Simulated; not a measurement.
## PtSe2 (model cell, started as rutile): phonon inputs changed

Wanted: the effect of changed and faulty phonon settings on PtSe2 (model cell, started as rutile).

Method: DFT LDA, scalar-relativistic, plane waves, PAW.

The structure was built from a prototype and need not be the compound's stable phase.

## (1) Starting point

Symmetry: P4_2/mnm, No. 136, tetragonal system. Conventional cell: a = 5.634 Å, b = 5.634 Å, c = 3.963 Å, α = 90.00°, β = 90.00°, γ = 90.00°. Nearest to Pt lie 6 Se at 2.47 to 2.49 Å. Nearest to Se lie 3 Pt at 2.47 to 2.49 Å. Farther neighbours and most contacts between anions are not listed.

Structure file:

```cif
data_structure
_symmetry_space_group_name_H-M 'P 1'
_symmetry_Int_Tables_number 1
_cell_length_a 5.6340
_cell_length_b 5.6340
_cell_length_c 3.9630
_cell_angle_alpha 90.000
_cell_angle_beta 90.000
_cell_angle_gamma 90.000
_cell_volume 125.79
loop_
_atom_site_label
_atom_site_type_symbol
_atom_site_fract_x
_atom_site_fract_y
_atom_site_fract_z
_atom_site_occupancy
Pt1 Pt 0.00000 0.00000 0.00000 1
Pt2 Pt 0.50000 0.50000 0.50000 1
Se3 Se 0.30987 0.30987 0.00000 1
Se4 Se 0.69013 0.69013 0.00000 1
Se5 Se 0.80987 0.19013 0.50000 1
Se6 Se 0.19013 0.80987 0.50000 1
```

## (2) Linear response at the zone centre

The cell comes from relaxations at this level that are not shown. The zone centre comes first: it holds the modes that light can see, as far as symmetry allows. No field response is asked, since the mesh shows no gap.

input.yaml reads:

```yaml
crystal:
  lattice:
    - [5.6340289577, 0.0, 0.0]
    - [0.0, 5.6340289577, 0.0]
    - [0.0, 0.0, 3.963005764]
  atoms:
    - { symbol: Pt, position: [0.0, 0.0, 0.0] }
    - { symbol: Pt, position: [0.5, 0.5, 0.5] }
    - { symbol: Se, position: [0.309871424, 0.309871424, 0.0] }
    - { symbol: Se, position: [0.690128576, 0.690128576, 0.0] }
    - { symbol: Se, position: [0.809871424, 0.190128576, 0.5] }
    - { symbol: Se, position: [0.190128576, 0.809871424, 0.5] }
kpoints:
  mp_grid: { grid: [6, 6, 12] }
hamiltonian:
  xc: lda
scf:
  occupations: { method: methfessel_paxton, width: 0.2 }
output:
  eigenvalues: true
phonons:
  method: dfpt
```

Command:

```console
> dft run input.yaml --threads 8 --pin off --max-ram 14336MiB --backend cpu --events-out ev --progress --plain --runs-dir out
```

Numbers of over 12 decimals in the logs are rounded to 6 here.

What it wrote:

```text
zone centre: on kpoints.mp_grid the ground state, and the responses unless they are solved on pairs of k-points, stand on 140 of the mesh's 432 k-points, reduced under 2 symmetry operations, with k and −k counted as one. Each operation leaves every solved displacement unchanged or reverses it
Engine: dft, aarch64-unknown-linux-gnu
Pseudopotentials: kind: paw
Pseudopotential: Pt, paw, valence charge 18, recommended cutoff 420 eV (normal), Pt.paw
Pseudopotential: Se, paw, valence charge 16, recommended cutoff 420 eV (normal), Se.paw
Functional definition: SPW92
  exchange = slater_x
  correlation = pw_c
Crystal: 6 atoms, lattice volume = 125.795 Å³
Basis set: ecut = 420 eV, 2457 PW (Γ), exchange–correlation on 80×80×60 points (8 copies of the dense FFT grid, shifted against one another)
Bands: 60, of which v1, the nominal top of the filled ones, is band 50 counted from 1 (49 counted from 0)
Symmetry: 16 space group operations
k-points: 140 of 432 (irreducible under 2 space group operations, time reversal used)
Non-local potential: Pt, projectors of the file, l = 0: 3, l = 1: 2, l = 2: 2, l = 3: 1
Non-local potential: Se, projectors of the file, l = 0: 2, l = 1: 2, l = 2: 3, l = 3: 1
PAW form: soft (Blöchl's): semilocal exchange-correlation on the pseudo side does not see the compensation charge
PAW frozen core: Pt, regenerated for the run's functional, and the local potential with it (the file was generated under x = pbe(κ = 0.804, μ = 0.219515), c = pbe(β = 0.066725))
PAW frozen core: Se, regenerated for the run's functional, and the local potential with it (the file was generated under x = pbe(κ = 0.804, μ = 0.219515), c = pbe(β = 0.066725))
PAW one-centre angular grid: Pt, 590 points (default); XC on 64 Gauss nodes
PAW one-centre angular grid: Se, 590 points (default); XC on 64 Gauss nodes
Initial density: superposition of atomic densities (neutral atoms: chi_scale 0, normalization atom), corrected by the library's trained network
Initial wavefunctions: pseudopotential atomic-orbital guess
Functional: x = slater, c = lda
SCF iter   1: F=—  HF=-46023.487637 eV  |F-HF|=—  |Δ(HF+E_count)|=         —  Δρ=7.64e-3  dr2=5.15e-2  ethr=1.77e-3  ⟨swp⟩=5.6  Hψ=28595  notcnv=0  defer=4
preconditioner: auto → LDOS  [metal: Δε(μ)=0.004 eV  Ē_g=10.043 eV  σ=0.200 eV  W_gap=0.02  n_scr=38 (ndim 8)  ℏωp=22.0 eV  f_vac=0.048  D(μ)=6.44/eV (n_scr^D=62)  β→1.0]
SCF iter   2: F=—  HF=-46023.479665 eV  |F-HF|=—  |Δ(HF+E_count)|=   7.97e-3  S|Δr|=    0.00e0  Δρ=3.20e-3  dr2=1.44e-2  ethr=5.15e-5  ⟨swp⟩=2.0  Hψ=15583  notcnv=0  defer=10
SCF iter   3: F=—  HF=-46023.476139 eV  |F-HF|=—  |Δ(HF+E_count)|=   3.53e-3  S|Δr|=    0.00e0  Δρ=1.39e-3  dr2=4.06e-3  ethr=1.44e-5  ⟨swp⟩=2.0  Hψ=13863  notcnv=0  defer=10
SCF iter   4: F=—  HF=-46023.475227 eV  |F-HF|=—  |Δ(HF+E_count)|=   9.12e-4  S|Δr|=    0.00e0  Δρ=6.19e-4  dr2=6.67e-4  ethr=4.06e-6  ⟨swp⟩=2.0  Hψ=10718  notcnv=0  defer=10
SCF iter   5: F=—  HF=-46023.475080 eV  |F-HF|=—  |Δ(HF+E_count)|=   1.47e-4  S|Δr|=    0.00e0  Δρ=1.67e-4  dr2=6.06e-5  ethr=6.67e-7  ⟨swp⟩=2.0  Hψ=10364  notcnv=0  defer=10
SCF iter   6: F=—  HF=-46023.475069 eV  |F-HF|=—  |Δ(HF+E_count)|=   1.14e-5  S|Δr|=    0.00e0  Δρ=2.17e-5  dr2=6.46e-7  ethr=6.06e-8  ⟨swp⟩=2.0  Hψ=9573  notcnv=0  defer=10
SCF iter   7: F=—  HF=-46023.475070 eV  |F-HF|=—  |Δ(HF+E_count)|=   7.79e-7  S|Δr|=    0.00e0  Δρ=7.97e-6  dr2=1.36e-7  ethr=6.46e-10  ⟨swp⟩=2.3  Hψ=14907  notcnv=0  defer=10
SCF iter   8: F=—  HF=-46023.475070 eV  |F-HF|=—  |Δ(HF+E_count)|=   1.85e-8  S|Δr|=    0.00e0  Δρ=1.66e-6  dr2=4.59e-9  ethr=1.36e-10  ⟨swp⟩=3.0  Hψ=15040  notcnv=0  defer=10
SCF iter   9: F=—  HF=-46023.475070 eV  |F-HF|=—  |Δ(HF+E_count)|=   1.16e-9  S|Δr|=    0.00e0  Δρ=4.97e-7  dr2=2.23e-10  ethr=4.59e-12  ⟨swp⟩=2.0  Hψ=13866  notcnv=0  defer=10
SCF iter  10: F=—  HF=-46023.475070 eV  |F-HF|=—  |Δ(HF+E_count)|=  2.91e-11  S|Δr|=    0.00e0  Δρ=1.27e-7  dr2=1.52e-11  ethr=1.00e-12  ⟨swp⟩=2.5  Hψ=13900  notcnv=0  defer=10
SCF iter  11: F=-46023.475070 eV  HF=-46023.475070 eV  |F-HF|=1.46e-11  |Δ(HF+E_count)|=  7.28e-12  S|Δr|=    0.00e0  Δρ=2.25e-8  dr2=5.80e-13  ethr=1.00e-12  ⟨swp⟩=9.4  Hψ=39240  notcnv=0
SCF 1 converged in 11 iterations: F = -46023.475070 eV  dr2 = 5.80e-13
  greatest PAW one-centre occupation: 1.000 electrons in one spin orbital (limit 2), on the Se atom at site 5 (counted from 0), in its partial waves of l = 2
DFPT response loops at Γ: preconditioner auto → Kerker (q_TF=auto, 2.626 Å⁻¹) (partly filled bands, converged f_vac=0.032); β = 1.00, the filter's whole step (`scf.mixing.beta` (0.50) is not read by the response loops under this deck's `scf.mixing.preconditioner`; to damp them name `kerker` or `kerker_dos`, under which they read `scf.mixing.beta`, and type it under 1.00, their step now; both keys bind the ground state too); Broyden in place of MSR1
SCF converged after 11 iterations
Stability not checked: this state was not tested for a lower state beside it, because cold or Methfessel-Paxton smearing, or corrected tetrahedra, fill the levels in a way that the test cannot read (fill_not_monotonic; see scf.lower_state_search)
Free energy (F): -46023.475070 eV
Harris-Foulkes:  -46023.475070 eV  (|F-HF|=1.46e-11)
Internal energy: -46023.476566 eV  (E = F + TS)
E sigma→0 (E₀):  -46023.475444 eV
Entropy (-TS):   0.001496 eV (0.249 meV/atom)
Fermi energy:    11.752784 eV
Step filling:    the computed levels leave a gap of 0.0000 eV = 0.0 smearing widths at the electron count; against every level under it full and every level over it empty, smearing changes F+E_penalty+E_count by +2.217 meV and its σ→0 estimate by +1.843 meV
--- Per-component energies (eV) ---
  E_band       = -2027.170897
  E_kinetic    = 1754.230025
  E_local      = -13814.136187  (includes V_loc(G=0)·N_el)
  E_nonlocal   = -1937.835366
  E_hartree    = 6356.815927
  E_xc         = -935.370669
  E_vxc        = -999.763858  (∫ρ·V_xc dr)
  E_paw        = -25667.123656  (= ΣΔE_a)
  E_vpaw       = 256.704777  (= ΣTr[D̂ρ^β])
  E_aug_tail   = -0.002130  (compensation charges beyond the density's cutoff)
  E_ewald      = -11789.851698
  E_core_change = 9.797188  (= ΣΔE_core)
  E_smearing   = 0.001496  (= −TS)
  E_closure    = 0.000000  (closes the sum)
  Σ components = -46023.475070   (vs F -46023.475070, Δ=0.00e0)
--- Band table (eV; the first three rows and the last of 140) ---
  k-point 0: bands = [... 46 lower, 10.7517, 11.0967, 11.9979, 11.9979, 12.2803, 14.1352, 14.3318, 14.3318, ... 6 higher]
  k-point 1: bands = [... 46 lower, 10.4009, 11.0800, 11.9572, 11.9572, 12.1533, 13.9843, 13.9843, 14.0539, ... 6 higher]
  k-point 2: bands = [... 46 lower, 10.9079, 11.0320, 11.8067, 11.8067, 11.8285, 13.4582, 13.4582, 13.6640, ... 6 higher]
  k-point 139: bands = [... 46 lower, 11.4841, 11.4841, 11.6065, 11.6065, 12.6780, 12.6780, 12.7798, 12.7798, ... 6 higher]
--- Phonons (Γ-DFPT): 4 representative perturbations + reference, on 140 of 432 k-points (Σ response iterations 14) ---
  k mesh reduced under 2 symmetry operations, with k and −k counted as one. Each operation leaves every solved displacement unchanged or reverses it
  ASR residual: 2.741e-5 → 0.000e0 eV/Å²; symmetrization residual: 2.122e-5 eV/Å²
  ASR residual per site (eV/Å²): 2.74e-5 2.74e-5 1.46e-5 1.46e-5 1.46e-5 1.46e-5
  Γ frequencies (cm⁻¹): -102.61 -102.61 -96.60 -89.36 0.00 0.00 0.00 71.54 111.89 111.89 170.43 170.43 216.08 227.35 228.64 228.64 240.24 253.66
  non-analytic LO–TO correction: not included (Born effective charges unavailable; polar crystals: no LO–TO splitting at Γ)
```

Run time: 2.5 min. Hardware: 8 threads of Arm Neoverse N1, shared host; peak memory 3.1 GiB; 19 min of CPU time.

In the SCF lines HF is the Harris–Foulkes energy and dr2 the Hartree energy of the density residual, in eV; the loop may stop once dr2 is under the threshold and the program's other checks hold. Hψ counts applications of the Hamiltonian.

Numbers from this step:

```
volume per atom                                         : 20.97 Å³
gap on the k-mesh                                       : 0 eV
sum-rule residual before enforcement                    : 2.74e-5 eV/Å²
point group                                             : 4/mmm
highest optical mode at the zone centre (no LO-TO term) : 253.7 cm⁻¹
lowest optical zone-centre mode                         : -102.6 cm⁻¹
```

Patterns of degenerate modes are one choice out of their space. The modes at Γ (shares of kinetic energy by element, %) (negative means imaginary):

```
mode  frequency (cm⁻¹)  symmetry  Pt %  Se %
   1            -102.6        Eu    24    76
   2            -102.6        Eu    24    76
   3             -96.6       B1g     0   100
   4             -89.4       A2g     0   100
   5               0.0  acoustic    55    45
   6               0.0  acoustic    55    45
   7               0.0  acoustic    55    45
   8              71.5       B1u    73    27
   9             111.9        Eu    98     2
  10             111.9        Eu    98     2
  11             170.4        Eg     0   100
  12             170.4        Eg     0   100
  13             216.1       A1g     0   100
  14             227.3       A2u    45    55
  15             228.6        Eu    23    77
  16             228.6        Eu    23    77
  17             240.2       B1u    27    73
  18             253.7       B2g     0   100
```

Displacements in mode 2 (-102.6 cm⁻¹), the largest set to 1:
```
Pt1 -0.11  0.32  0.00
Pt2 -0.40  0.50  0.00
Se3  1.00 -0.93  0.00
Se4  1.00 -0.93  0.00
Se5 -0.38 -0.09  0.00
Se6 -0.38 -0.09  0.00
```

Displacements in mode 13 (216.1 cm⁻¹), the largest set to 1:
```
Pt1  0.00  0.00  0.00
Pt2  0.00  0.00  0.00
Se3  1.00  1.00  0.00
Se4 -1.00 -1.00  0.00
Se5  1.00 -1.00  0.00
Se6 -1.00  1.00  0.00
```

Before it was imposed, the acoustic sum rule was missed by 2.7e-5 eV/Å². Small misses are needed for a sound result but don't prove that mesh and cutoff are converged. The lowest optical mode is imaginary, 102.6i cm⁻¹, so the energy falls along it.

## (3) Phonons on a q mesh

Stability and thermal properties need the whole zone. Linear response on a 2×2×2 q mesh gives force constants as far as a supercell of that size would.

Changes to input.yaml since step 2:

```diff
@@ -22 +22,9 @@
   method: dfpt
+  qmesh: [2, 2, 2]
+  temperatures: { t_max: 1000, t_step: 50 }
+  qpath:
+    path:
+      - [[0.0, 0.0, 0.0], [0.0, 0.5, 0.0], [0.5, 0.5, 0.0], [0.0, 0.0, 0.0], [0.0, 0.0, 0.5], [0.0, 0.5, 0.5], [0.5, 0.5, 0.5], [0.0, 0.0, 0.5]]
+      - [[0.0, 0.5, 0.0], [0.0, 0.5, 0.5]]
+      - [[0.5, 0.5, 0.0], [0.5, 0.5, 0.5]]
+    npoints: 10
```

What it wrote:

```text
Warning: phonons: the dynamical matrix that this run interpolates holds no multipole term above the dipole-dipole one, and a site of this crystal is no centre of inversion, so its interpolated transverse optical and acoustic branches and sound speeds can stay off near Gamma, and the density of states and the thermodynamics with them. What a run solves at a wave vector of phonons.qpoints, Gamma apart, where the deck admits one, is free of this, and under fd what a larger phonons.supercell samples
[...]
Crystal: 6 atoms, lattice volume = 125.795 Å³
Basis set: ecut = 420 eV, 2457 PW (Γ), exchange–correlation on 80×80×60 points (8 copies of the dense FFT grid, shifted against one another)
Bands: 60, of which v1, the nominal top of the filled ones, is band 50 counted from 1 (49 counted from 0)
Symmetry: 16 space group operations
k-points: 70 of 432
[...]
SCF iter   1: F=—  HF=-46023.487678 eV  |F-HF|=—  |Δ(HF+E_count)|=         —  Δρ=7.64e-3  dr2=5.16e-2  ethr=1.77e-3  ⟨swp⟩=5.6  Hψ=14322  notcnv=0  defer=1
[...]
SCF iter  11: F=-46023.475070 eV  HF=-46023.475070 eV  |F-HF|=1.46e-11  |Δ(HF+E_count)|=    0.00e0  S|Δr|=    0.00e0  Δρ=2.23e-8  dr2=5.72e-13  ethr=1.00e-12  ⟨swp⟩=9.4  Hψ=19517  notcnv=0
SCF 1 converged in 11 iterations: F = -46023.475070 eV  dr2 = 5.72e-13
[...]
iter 1 solved again at ethr=1.64e-7 eV; its pass at ethr=3.10e-3 eV (dr2=1.64e-4 eV) is discarded
SCF iter   1: F=—  HF=-46023.475070 eV  |F-HF|=—  |Δ(HF+E_count)|=         —  Δρ=6.64e-7  dr2=4.98e-10  ethr=1.64e-7  ⟨swp⟩=3.0  Hψ=23695  notcnv=0
eigensolver tolerance schedule: the retry pair's looser diagonalisation over-reported the residual by 329096.18 of it (diagonalisation noise at an unbounded share of the residual, at the tolerance the schedule requests for it); recorded, not acted on — ethr = c·dr2/N_el stays at c = 1.0e-1
[...]
SCF iter   2: F=—  HF=-46023.475070 eV  |F-HF|=—  |Δ(HF+E_count)|=   7.57e-7  S|Δr|=    0.00e0  Δρ=8.20e-7  dr2=6.68e-10  ethr=1.00e-12  ⟨swp⟩=4.0  Hψ=12065  notcnv=0
[...]
SCF iter   8: F=-46023.475070 eV  HF=-46023.475070 eV  |F-HF|=7.28e-12  |Δ(HF+E_count)|=    0.00e0  S|Δr|=    0.00e0  Δρ=6.97e-8  dr2=5.57e-12  ethr=1.00e-12  ⟨swp⟩=2.0  Hψ=7602  notcnv=0
SCF 2 converged in 8 iterations: F = -46023.475070 eV  dr2 = 5.57e-12
phonons: the bands overlap, so this run is a metal and interpolates without the dipole-dipole term. If the crystal is really an insulator or semiconductor, its LO-TO splitting is missing
NSCF: frozen V_eff on 70 k-points
[...]
DFPT response loops at q = (0, 0, 0) (fractional): preconditioner auto → Kerker (q_TF=auto, 2.626 Å⁻¹) (partly filled bands, converged f_vac=0.032); β = 1.00, the filter's whole step (`scf.mixing.beta` (0.50) is not read by the response loops under this deck's `scf.mixing.preconditioner`; to damp them name `kerker` or `kerker_dos`, under which they read `scf.mixing.beta`, and type it under 1.00, their step now; both keys bind the ground state too); Broyden in place of MSR1
[...]
SCF converged after 11 iterations
[...]
Free energy (F): -46023.475070 eV
[...]
Internal energy: -46023.476566 eV  (E = F + TS)
E sigma→0 (E₀):  -46023.475444 eV
Entropy (-TS):   0.001496 eV (0.249 meV/atom)
Fermi energy:    11.752784 eV
[...]
--- Band table (eV; the first three rows and the last of 70) ---
  k-point 0: bands = [... 46 lower, 10.7517, 11.0967, 11.9979, 11.9979, 12.2803, 14.1352, 14.3318, 14.3318, ... 6 higher]
  k-point 1: bands = [... 46 lower, 10.4009, 11.0800, 11.9572, 11.9572, 12.1533, 13.9843, 13.9843, 14.0539, ... 6 higher]
  k-point 2: bands = [... 46 lower, 10.9079, 11.0320, 11.8067, 11.8067, 11.8285, 13.4582, 13.4582, 13.6640, ... 6 higher]
  k-point 69: bands = [... 46 lower, 11.4841, 11.4841, 11.6065, 11.6065, 12.6780, 12.6780, 12.7798, 12.7798, ... 6 higher]
--- Phonons (Γ-DFPT): 4 representative perturbations + reference (Σ response iterations 14) ---
  ASR residual: 2.485e-5 → 0.000e0 eV/Å²; symmetrization residual: 2.150e-5 eV/Å²
  ASR residual per site (eV/Å²): 2.49e-5 2.49e-5 1.46e-5 1.46e-5 1.46e-5 1.46e-5
[...]
--- Phonons (arbitrary-q DFPT): 6 irreducible q on the 2×2×2 mesh ---
  q = [0.0000, 0.0000, 0.0000] (star 1, of the zone-centre solve; hermiticity 2.83e-6, symmetrization 3.36e-12): -102.61 -102.61 -96.60 -89.36 -0.00 0.00 0.00 71.54 111.89 111.89 170.43 170.43 216.08 227.35 228.64 228.64 240.24 253.66
  q = [0.0000, 0.0000, -0.5000] (star 1, 4 solved perturbations in 462 linear systems a pass and spin channel, the states on 140 of 432 k-point pairs; hermiticity 1.48e-6, symmetrization 2.04e-12): -95.46 -95.46 -85.37 -85.37 62.47 62.47 71.78 71.78 126.76 126.76 191.71 191.71 202.33 202.33 203.12 203.12 247.76 247.76
  q = [0.0000, -0.5000, 0.0000] (star 2, 6 solved perturbations on 140 of 432 k-point pairs; hermiticity 2.55e-6, symmetrization 2.56e-13): -110.22 -110.22 -104.36 -104.36 42.55 42.55 73.32 73.32 81.64 81.64 175.13 175.13 217.65 217.65 229.65 229.65 243.67 243.67
[...]
sum rule: each row above includes the acoustic sum rule's correction from the zone centre's row sums; it moved no ω² by more than (0.24 cm⁻¹)²
  mesh force constants: q→R imaginary residual 7.93e-18; ASR residual 2.485e-5 → 0.000e0 eV/Å²; symmetrization residual 9.770e-15 eV/Å²
  interpolated dispersion: 93 rows × 18 modes
  density of states and harmonic sums: on the 12×12×16 q-mesh, interpolated from the force constants of a 2×2×2 supercell (no non-analytic term)
  largest difference from the sums on the solved wave vectors: F 1.62e-1 eV, S 2.10e-4 and C_V 4.82e-5 eV/K
  zero-point energy: 0.134735 eV/cell   skipped modes (ω ≤ 0): 1037, of them read as no rigid motion or as one in doubt: 1034 (4.067e0 modes/cell left out, lowest -110.22 cm⁻¹)   left out of the sums: 2.26e-1 of the cell's modes: C_V's classical limit lies that fraction below 3 k_B per atom; for a crystal, a wire or a layer, F and S can be off by more, and a phonons.interpolated_qmesh denser along its periods is the remedy for the sampling
```

It took 14 min on 8 threads; peak memory 3 GiB.

This step gave:

```
sum-rule residual before enforcement                    : 2.49e-5 eV/Å²
lowest frequency on the path                            : -110.2 cm⁻¹
highest frequency on the path or at a solved wavevector : 253.7 cm⁻¹
lowest mode on the q mesh (acoustic modes at Γ apart)   : -110.2 cm⁻¹
```

Frequencies (cm⁻¹) solved at each irreducible wavevector; negative means imaginary. Frequencies by wavevector, by row:

```
q in reciprocal lattice units  star  mode 1  mode 2  mode 3  mode 4  mode 16  mode 17  mode 18
                        0 0 0     1  -102.6  -102.6   -96.6   -89.4    228.6    240.2    253.7
                     0 0 -0.5     1   -95.5   -95.5   -85.4   -85.4    203.1    247.8    247.8
                     0 -0.5 0     2  -110.2  -110.2  -104.4  -104.4    229.7    243.7    243.7
                  0 -0.5 -0.5     2  -102.8  -102.8   -96.2   -96.2    219.3    246.1    246.1
                  -0.5 -0.5 0     1  -109.6  -109.6   -96.6   -96.6    236.2    237.5    237.5
               -0.5 -0.5 -0.5     1  -103.1  -103.1   -95.3   -95.3      206    252.5    252.5
```

Symmetry leaves 6 wavevectors to solve. The lowest mode among them, the acoustic zeros apart, lies at q = (0, -0.5, 0) and is imaginary, 110.2i cm⁻¹, so the energy falls along it.

(Part 1 of 2 ends here.)

[Logs are printed without paths, hosts, clocks, repeated set-up lines and the standing remarks that a program may print on its own settings, such as how far it seeks lower states.]

[Hosts, paths, dates, database ids (printed as entryN), source tags and the programs' standing remarks are cut or masked in the printed files.]
